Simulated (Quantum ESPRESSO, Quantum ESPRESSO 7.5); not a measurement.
# Bi2Te3 quintuple layer, 1 layer: a series in biaxial strain

Wanted: a table for Bi2Te3 quintuple layer, 1 layer against biaxial strain, and what can be fitted to it.

Program: Quantum ESPRESSO 7.5. Level of theory: plane-wave DFT, PBE, GBRV ultrasoft pseudopotentials. Results are calculated unless marked as measured.

**1. Set-up**

The cell holds 5 atoms: 3 Te and 2 Bi. Cell: a = 4.440 Å, b = 4.440 Å, c = 22.200 Å, α = 90.0°, β = 90.0°, γ = 120.0°. It derives from Bi2Te3. Vacuum lies along c.

Set-up: Cell and atoms are first relaxed; each strained cell is then held and the atoms relax in it. A periodic run with 15 Å of vacuum in the starting cell gives the vacuum levels, and bands follow along a path.

Members -2, -1, 0, 1 and 2 took the same steps and show in the table alone.

**2. Variable-cell relaxation of the reference**

What the set-up leaves free in this member is relaxed.

The input, ref.relax.in:

```
&control
  prefix = 'ref.relax'
  outdir = './out'
  pseudo_dir = './pseudo'
  nstep = 80
  forc_conv_thr = 0.0004
  calculation = 'vc-relax'
  etot_conv_thr = 1e-06
/
&system
  ibrav = 0
  nat = 5
  ntyp = 2
  ecutwfc = 50
  ecutrho = 250
  occupations = 'smearing'
  smearing = 'fd'
  degauss = 0.004
/
&electrons
  conv_thr = 1e-09
  mixing_beta = 0.4
  electron_maxstep = 120
  mixing_mode = 'plain'
/
&ions
/
&cell
  cell_dofree = '2Dxy'
  press_conv_thr = 0.3
/
ATOMIC_SPECIES
  Te  127.6000  te_pbe_v1.uspp.F.UPF
  Bi  208.9804  bi_pbe_v1.uspp.F.UPF
CELL_PARAMETERS angstrom
  4.44000000000000 0.00000000000000 0.00000000000000
  -2.22000000000000 3.84515279280291 0.00000000000000
  0.00000000000000 0.00000000000000 22.20000000000000
ATOMIC_POSITIONS crystal
  Te  0.333333333300 0.666666666700 0.337837837838
  Bi  0.666666666700 0.333333333300 0.412162162162
  Te  0.000000000000 0.000000000000 0.500000000000
  Bi  0.333333333300 0.666666666700 0.587837837838
  Te  0.666666666700 0.333333333300 0.662162162162
K_POINTS automatic
  12 12 1 0 0 0
```

The run is started by

```console
OMP_NUM_THREADS=1 mpirun -n 4 pw.x -nk 4 -in ref.relax.in > ref.relax.out
```

Log:

```text
Program PWSCF v.7.5 starts
[citation notice left out]

     Parallel version (MPI & OpenMP), running on       4 processor cores
     Number of MPI processes:                 4
     Threads/MPI process:                     1

     MPI processes distributed on     1 nodes
[...]
Current dimensions of program PWSCF are:
     Max number of different atomic species (ntypx) = 10
     Max number of k-points (npk) =  40000
     Max angular momentum in pseudopotentials (lmaxx) =  4
     Message from routine setup:
     using ibrav=0 with symmetry is DISCOURAGED, use correct ibrav instead

     K-points division:     npool     =       4
     Subspace diagonalization in iterative solution of the eigenvalue problem:
     a serial algorithm will be used

     G-vector sticks info
     --------------------
     sticks:   dense  smooth     PW     G-vecs:    dense   smooth      PW
     Sum        1213     955    283               170647   121971   18755

     Using Slab Decomposition

     bravais-lattice index     =            0
     lattice parameter (alat)  =       8.3904  a.u.
     unit-cell volume          =    2557.6796 (a.u.)^3
     number of atoms/cell      =            5
     number of atomic types    =            2
     number of electrons       =        48.00
     number of Kohn-Sham states=           29
     kinetic-energy cutoff     =      50.0000  Ry
     charge density cutoff     =     250.0000  Ry
     scf convergence threshold =      1.0E-09
     mixing beta               =       0.4000
     number of iterations used =            8  plain     mixing
     energy convergence thresh.=      1.0E-06
     force convergence thresh. =      4.0E-04
     press convergence thresh. =      3.0E-01
     Exchange-correlation= SLA  PW   PBE  PBE
                           (   1   4   3   4   0   0   0)
     nstep                     =           80

     celldm(1)=   8.390384  celldm(2)=   0.000000  celldm(3)=   0.000000
     celldm(4)=   0.000000  celldm(5)=   0.000000  celldm(6)=   0.000000

     crystal axes: (cart. coord. in units of alat)
               a(1) = (   1.000000   0.000000   0.000000 )
               a(2) = (  -0.500000   0.866025   0.000000 )
               a(3) = (   0.000000   0.000000   5.000000 )

     reciprocal axes: (cart. coord. in units 2 pi/alat)
               b(1) = (  1.000000  0.577350 -0.000000 )
               b(2) = (  0.000000  1.154701  0.000000 )
               b(3) = (  0.000000 -0.000000  0.200000 )

     PseudoPot. # 1 for Te read from file:
     ./pseudo/te_pbe_v1.uspp.F.UPF
     Pseudo is Ultrasoft + core correction, Zval =  6.0
     Generated by new atomic code, or converted to UPF format
     Using radial grid of  891 points,  5 beta functions with:
                l(1) =   0
                l(2) =   0
                l(3) =   1
                l(4) =   1
                l(5) =   2
     Q(r) pseudized with  6 coefficients,  rinner =    1.800   1.800   1.800
                                                       1.800   1.800

     PseudoPot. # 2 for Bi read from file:
     ./pseudo/bi_pbe_v1.uspp.F.UPF
     Pseudo is Ultrasoft + core correction, Zval = 15.0
     Generated by new atomic code, or converted to UPF format
     Using radial grid of  899 points,  6 beta functions with:
                l(1) =   0
                l(2) =   0
                l(3) =   1
                l(4) =   1
                l(5) =   2
                l(6) =   2
     Q(r) pseudized with  6 coefficients,  rinner =    1.000   1.000   1.000
                                                       1.000   1.000

     atomic species   valence    mass     pseudopotential
     Te                6.00   127.60000     Te( 1.00)
     Bi               15.00   208.98040     Bi( 1.00)

     12 Sym. Ops., with inversion, found

   Cartesian axes

     site n.     atom                  positions (alat units)
         1        Te     tau(   1) = (  -0.0000000   0.5773503   1.6891892  )
         2        Bi     tau(   2) = (   0.5000000   0.2886751   2.0608108  )
         3        Te     tau(   3) = (   0.0000000   0.0000000   2.5000000  )
         4        Bi     tau(   4) = (  -0.0000000   0.5773503   2.9391892  )
         5        Te     tau(   5) = (   0.5000000   0.2886751   3.3108108  )

     number of k points=    19  Fermi-Dirac smearing, width (Ry)=  0.0040
                       cart. coord. in units 2pi/alat
        k(    1) = (   0.0000000   0.0000000   0.0000000), wk =   0.0138889
        k(    2) = (   0.0000000   0.0962250   0.0000000), wk =   0.0833333
        k(    3) = (   0.0000000   0.1924501   0.0000000), wk =   0.0833333
        k(    4) = (   0.0000000   0.2886751   0.0000000), wk =   0.0833333
        k(    5) = (   0.0000000   0.3849002   0.0000000), wk =   0.0833333
        k(    6) = (   0.0000000   0.4811252   0.0000000), wk =   0.0833333
        k(    7) = (   0.0000000  -0.5773503   0.0000000), wk =   0.0416667
        k(    8) = (   0.0833333   0.1443376   0.0000000), wk =   0.0833333
        k(    9) = (   0.0833333   0.2405626   0.0000000), wk =   0.1666667
        k(   10) = (   0.0833333   0.3367877   0.0000000), wk =   0.1666667
[...]
k(   19) = (   0.3333333   0.5773503   0.0000000), wk =   0.0277778

     Dense  grid:   170647 G-vectors     FFT dimensions: (  45,  45, 216)

     Smooth grid:   121971 G-vectors     FFT dimensions: (  40,  40, 192)

     Estimated max dynamical RAM per process >     300.74 MB

     Estimated total dynamical RAM >       1.05 GB

     Initial potential from superposition of free atoms

     starting charge      45.9993, renormalised to      48.0000

     negative rho (up, down):  9.145E-02 0.000E+00
     Starting wfcs are   30 randomized atomic wfcs

     total cpu time spent up to now is        2.2 secs

     per-process dynamical memory:   151.5 Mb

     Self-consistent Calculation

     iteration #  1     ecut=    50.00 Ry     beta= 0.40
     Davidson diagonalization with overlap
     ethr =  1.00E-02,  avg # of iterations =  2.2

     negative rho (up, down):  8.682E-02 0.000E+00

     total cpu time spent up to now is        6.0 secs

     total energy              =    -449.96711438 Ry
     estimated scf accuracy    <       0.87686926 Ry

     iteration #  2     ecut=    50.00 Ry     beta= 0.40
[...]
negative rho (up, down):  8.663E-02 0.000E+00

[...]
total energy              =    -450.06871211 Ry
     estimated scf accuracy    <       0.19001719 Ry

     iteration #  3     ecut=    50.00 Ry     beta= 0.40
[...]
CELL_PARAMETERS (angstrom)
   4.450958491  -0.000000000   0.000000000
  -2.225479246   3.854643124   0.000000000
   0.000000000   0.000000000  22.200000000

ATOMIC_POSITIONS (crystal)
Te               0.3333333333        0.6666666667        0.3370172424
Bi               0.6666666667        0.3333333333        0.4120531390
Te               0.0000000000        0.0000000000        0.5000000000
Bi               0.3333333333        0.6666666667        0.5879468610
Te               0.6666666667        0.3333333333        0.6629827576

[...]
NEW-OLD atomic charge density approx. for the potential
     New effective cutoffs (rho, wfc):  249.88   49.98

     negative rho (up, down):  8.843E-02 0.000E+00

     total cpu time spent up to now is      102.9 secs

     per-process dynamical memory:   161.2 Mb

     Self-consistent Calculation

     iteration #  1     ecut=    50.00 Ry     beta= 0.40
     Davidson diagonalization with overlap
     ethr =  1.00E-06,  avg # of iterations =  4.2

     Threshold (ethr) on eigenvalues was too large:
     Diagonalizing with lowered threshold

     Davidson diagonalization with overlap
     ethr =  8.84E-08,  avg # of iterations =  4.0

     negative rho (up, down):  8.840E-02 0.000E+00

     total cpu time spent up to now is      113.1 secs

     total energy              =    -450.12721452 Ry
     estimated scf accuracy    <       0.00007660 Ry

[...]
iteration #  8     ecut=    50.00 Ry     beta= 0.40
[...]
negative rho (up, down):  8.839E-02 0.000E+00

[...]
End of self-consistent calculation

[...]
the Fermi energy is     0.5316 ev

!    total energy              =    -450.12725095 Ry
     estimated scf accuracy    <          2.4E-10 Ry
     smearing contrib. (-TS)   =      -0.00000417 Ry
     internal energy E=F+TS    =    -450.12724678 Ry

     The total energy is F=E-TS. E is the sum of the following terms:
     one-electron contribution =   -1388.13990971 Ry
     hartree contribution      =     706.76178688 Ry
     xc contribution           =    -172.51432244 Ry
     ewald contribution        =     403.76519849 Ry

     convergence has been achieved in   8 iterations

     negative rho (up, down):  8.839E-02 0.000E+00

     Forces acting on atoms (cartesian axes, Ry/au):

     atom    1 type  1   force =    -0.00000000    0.00000000   -0.01139629
     atom    2 type  2   force =     0.00000000    0.00000000   -0.00434085
     atom    3 type  1   force =    -0.00000000   -0.00000000    0.00000000
     atom    4 type  2   force =     0.00000000    0.00000000    0.00434085
     atom    5 type  1   force =    -0.00000000   -0.00000000    0.01139629

     Total force =     0.017246     Total SCF correction =     0.000086

     Computing stress (Cartesian axis) and pressure

     negative rho (up, down):  8.839E-02 0.000E+00
          total   stress  (Ry/bohr**3)                   (kbar)     P=        6.61
   0.00003087  -0.00000000   0.00000000            4.54       -0.00        0.00
  -0.00000000   0.00003087   0.00000000           -0.00        4.54        0.00
  -0.00000000  -0.00000000   0.00007303           -0.00       -0.00       10.74

     Energy error            =      7.1E-04 Ry
     Gradient error          =      1.1E-02 Ry/Bohr
     Cell gradient error     =      4.5E+00 kbar

     number of scf cycles    =   3
     number of bfgs steps    =   2

     enthalpy           old  =    -450.1265388319 Ry
     enthalpy           new  =    -450.1272509488 Ry

     CASE: enthalpy          _new < enthalpy          _old

     new trust radius        =       0.0270486497 bohr
     new conv_thr            =       0.0000000003 Ry

     new unit-cell volume =   2579.89547 a.u.^3 (   382.30107 Ang^3 )
     density =      3.47813 g/cm^3

CELL_PARAMETERS (angstrom)
   4.459241072  -0.000000000   0.000000000
  -2.229620536   3.861816050   0.000000000
   0.000000000   0.000000000  22.200000000

ATOMIC_POSITIONS (crystal)
Te               0.3333333333        0.6666666667        0.3363724888
Bi               0.6666666667        0.3333333333        0.4118539821
Te               0.0000000000       -0.0000000000        0.5000000000
Bi               0.3333333333        0.6666666667        0.5881460179
Te               0.6666666667        0.3333333333        0.6636275112

[...]
NEW-OLD atomic charge density approx. for the potential
     New effective cutoffs (rho, wfc):  249.83   49.98

     negative rho (up, down):  8.830E-02 0.000E+00

     total cpu time spent up to now is      146.9 secs

     per-process dynamical memory:   161.2 Mb

[...]
!    total energy              =    -450.12810615 Ry
[...]
Total force =     0.014269     Total SCF correction =     0.000042
[...]
number of bfgs steps    =   3
[...]
new trust radius        =       0.0405729745 bohr
[...]
!    total energy              =    -450.12898462 Ry
[...]
Total force =     0.012049     Total SCF correction =     0.000054
[...]
number of bfgs steps    =   4
[...]
new trust radius        =       0.0539123244 bohr
[...]
!    total energy              =    -450.12955216 Ry
[...]
Total force =     0.011470     Total SCF correction =     0.000038
[...]
number of bfgs steps    =   5
[...]
new trust radius        =       0.0172365138 bohr
[...]
!    total energy              =    -450.12973272 Ry
[...]
Total force =     0.010006     Total SCF correction =     0.000025
[...]
number of bfgs steps    =   6
[...]
new trust radius        =       0.0189601651 bohr
[...]
new trust radius        =       0.0183754089 bohr
[...]
!    total energy              =    -450.13076795 Ry
[...]
Total force =     0.007863     Total SCF correction =     0.000003
[...]
number of bfgs steps    =  12
[...]
new trust radius        =       0.0275631134 bohr
[...]
Self-consistent Calculation

     iteration #  1     ecut=    50.00 Ry     beta= 0.40
     Davidson diagonalization with overlap
     ethr =  1.00E-06,  avg # of iterations =  6.0

     negative rho (up, down):  8.808E-02 0.000E+00

     total cpu time spent up to now is      658.6 secs

     total energy              =    -450.13087533 Ry
     estimated scf accuracy    <       0.00020947 Ry

[...]
iteration # 11     ecut=    50.00 Ry     beta= 0.40
[...]
negative rho (up, down):  8.806E-02 0.000E+00

[...]
End of self-consistent calculation

          k = 0.0000 0.0000 0.0000 ( 15287 PWs)   bands (ev):

   -22.5311 -22.5311 -22.5302 -22.5302 -22.5255 -22.5244 -22.5219 -22.5219
   -22.5206 -22.5206 -12.3407 -11.8918 -10.1913  -8.4386  -7.4077  -1.4136
    -1.0170  -1.0170  -0.8202  -0.8202  -0.6120  -0.4143  -0.2173  -0.2173
     0.9712   1.6533   1.6533   2.3931   2.6165

          k = 0.0000 0.0960 0.0000 ( 15333 PWs)   bands (ev):

   -22.5314 -22.5305 -22.5303 -22.5295 -22.5251 -22.5240 -22.5223 -22.5220
   -22.5210 -22.5206 -12.2837 -11.8389 -10.1596  -8.4641  -7.5000  -1.7549
    -1.3613  -1.2097  -1.1052  -0.9005  -0.7637  -0.2587  -0.1717  -0.0112
     1.2500   1.6658   1.7633   2.4532   2.7257

          k = 0.0000 0.1920 0.0000 ( 15319 PWs)   bands (ev):

   -22.5326 -22.5315 -22.5285 -22.5276 -22.5243 -22.5232 -22.5226 -22.5221
   -22.5215 -22.5205 -12.1147 -11.6833 -10.0721  -8.5528  -7.7661  -2.4976
    -1.7452  -1.6288  -1.5684  -1.1336  -0.9897  -0.2857  -0.1485   0.0607
     1.4565   2.0084   2.1010   2.7119   3.0
[key lines of the parts left out:]
total energy              =    -450.13097693 Ry
the Fermi energy is     0.5606 ev
convergence has been achieved in  12 iterations
```

It took 16 min on 4 MPI ranks of Arm Neoverse V2, shared host; peak memory 1.2 GiB.

Relaxation path:

| step | energy less that of the first step (eV) | largest force (eV/Å) | volume (Å³) |
| --- | --- | --- | --- |
| 1 | 0.0000 | 0.4215 | 379.01 |
| 2 | -0.0104 | 0.3568 | 379.91 |
| 3 | -0.0201 | 0.2930 | 380.88 |
| 4 | -0.0317 | 0.2083 | 382.30 |
| 5 | -0.0436 | 0.1953 | 384.35 |
| 6 | -0.0514 | 0.2080 | 386.85 |
| 7 | -0.0538 | 0.1802 | 387.32 |
| 8 | -0.0566 | 0.1335 | 387.40 |
| 9 | -0.0601 | 0.0540 | 387.02 |
| 10 | -0.0631 | 0.0799 | 385.84 |
| 11 | -0.0643 | 0.0958 | 385.00 |
| 12 | -0.0657 | 0.1022 | 384.07 |
| 13 | -0.0679 | 0.1012 | 382.69 |
| 14 | -0.0708 | 0.0873 | 380.61 |
| 15 | -0.0733 | 0.0459 | 377.62 |
| 16 | -0.0736 | 0.0157 | 376.68 |
| 17 | -0.0737 | 0.0052 | 376.80 |
| 18 | -0.0737 | 0.0001 | 376.99 |
| 19 | -0.0737 | 0.0002 | 376.99 |

| cell as run | before | after | change |
| --- | --- | --- | --- |
| a (Å) | 4.440 | 4.428 | -0.3 % |
| b (Å) | 4.440 | 4.428 | -0.3 % |

The atoms that moved most (Å, along periodic axes as changes of fractional coordinates times the final cell, across vacuum about the mean position):

| atom | dx | dy | dz | length |
| --- | --- | --- | --- | --- |
| Te1 | 0.000 | 0.000 | -0.181 | 0.181 |
| Te5 | 0.000 | 0.000 | 0.181 | 0.181 |
| Bi2 | 0.000 | 0.000 | -0.112 | 0.112 |
| Bi4 | 0.000 | 0.000 | 0.112 | 0.112 |

Final coordinates:

```cif
data_structure
_symmetry_space_group_name_H-M 'P 1'
_symmetry_Int_Tables_number 1
_cell_length_a 4.4282
_cell_length_b 4.4282
_cell_length_c 22.2000
_cell_angle_alpha 90.000
_cell_angle_beta 90.000
_cell_angle_gamma 120.000
_cell_volume 376.99
loop_
_atom_site_label
_atom_site_type_symbol
_atom_site_fract_x
_atom_site_fract_y
_atom_site_fract_z
_atom_site_occupancy
Te1 Te 0.33333 0.66667 0.32969 1
Bi2 Bi 0.66667 0.33333 0.40712 1
Te3 Te 0.00000 0.00000 0.50000 1
Bi4 Bi 0.33333 0.66667 0.59288 1
Te5 Te 0.66667 0.33333 0.67031 1
```

 The last row is no step: it is a fresh SCF in the final cell with a new plane-wave basis, +0 meV from the row before.

Read from the output:

| Property | Result |
| --- | --- |
| free energy | -6124.3469 eV |
| Fermi energy | 0.7141 eV |

(Continued in part 2 of 6.)

[Logs are printed without paths, hosts, clocks, repeated set-up lines and the standing remarks that a program may print on its own settings, such as how far it seeks lower states.]

[Hosts, paths, dates, database ids (printed as entryN), source tags and the programs' standing remarks are cut or masked in the printed files.]

[Maps of the electrostatic potential energy from the unnamed code leave out the sawtooth potential of an applied field or a dipole correction, so their vacuum need not be flat; planar profiles and work functions include it.]
